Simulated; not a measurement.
Consider Li(110) monolayer.

The cell holds 1 atom: 1 Li. Its edges and angles: a = 3.022 Å, b = 3.022 Å, c = 18.000 Å, α = 90.0°, β = 90.0°, γ = 70.5°. Vacuum lies along c.

```
Li
1.0
     2.46780   -1.74500    0.00000
     2.46780    1.74500    0.00000
     0.00000    0.00000   18.00000
Li
1
Direct
  0.00000 0.00000 0.50000
```

Method: plane-wave DFT, PBE, built-in PAW. Run with metal Li, face 110, setting 1 layer.

Running mean over 2.468 Å of the planar mean; the ramp of the sawtooth is left out.

Question: Predict the electron's electrostatic potential energy less the Fermi level against z.

In the vacuum the potential turns flat, and its height over the Fermi level, 3.32 eV, is the work function of the face beside that plateau.

Electron's electrostatic potential energy less the Fermi level against z:

z (Å), electron's electrostatic potential energy less the Fermi level (eV) and a bar from the least value:
```
     2.88       3.32 ##############################
     3.31       3.32 ##############################
     3.74       3.32 ##############################
     4.18       3.32 ##############################
     4.61       3.31 ##############################
     5.04       3.31 ##############################
     5.47       3.29 ##############################
     5.90       3.25 #############################
     6.19       3.19 #############################
     6.62       3.00 ############################
     7.06       2.61 #########################
     7.49       1.74 ###################
     7.92       0.42 ##########
     8.35      -0.59 ###
     8.78      -0.98 
     9.22      -0.98 
     9.65      -0.59 ###
    10.08       0.42 ##########
    10.51       1.74 ###################
    10.94       2.61 #########################
    11.38       3.00 ############################
    11.81       3.19 #############################
    12.10       3.25 #############################
    12.53       3.29 ##############################
    12.96       3.31 ##############################
    13.39       3.31 ##############################
    13.82       3.32 ##############################
    14.26       3.32 ##############################
    14.69       3.32 ##############################
    15.12       3.32 ##############################
```

Wall times in the study that this comes from, which may hold more runs than are used here (PBE, Li, k-mesh 14×14×1, cutoff 420 eV), all on 2 threads of Arm Neoverse N1, shared host:

| run | atoms | runs | wall time |
| --- | --- | --- | --- |
| SCF | 1 | 1 | 9 s |
| SCF | 2 | 1 | 12 s |
| SCF | 3 | 1 | 15 s |
| SCF | 4 | 1 | 17 s |
| SCF | 5 | 1 | 24 s |
| SCF | 6 | 1 | 29 s |
| SCF | 8 | 1 | 42 s |
| SCF | 10 | 1 | 60 s |
| SCF | 13 | 1 | 95 s |
| SCF | 7 | 3 | 27 to 45 s each |
| SCF (altered settings) | 1 | 1 | 9.9 s |

[Logs are printed without paths, hosts, clocks, repeated set-up lines and the standing remarks that a program may print on its own settings, such as how far it seeks lower states.]

[Hosts, paths, dates, database ids (printed as entryN), source tags and the programs' standing remarks are cut or masked in the printed files.]

[Maps of the electrostatic potential energy from the program leave out the sawtooth potential of an applied field or a dipole correction, so their vacuum need not be flat; planar profiles and work functions include it.]
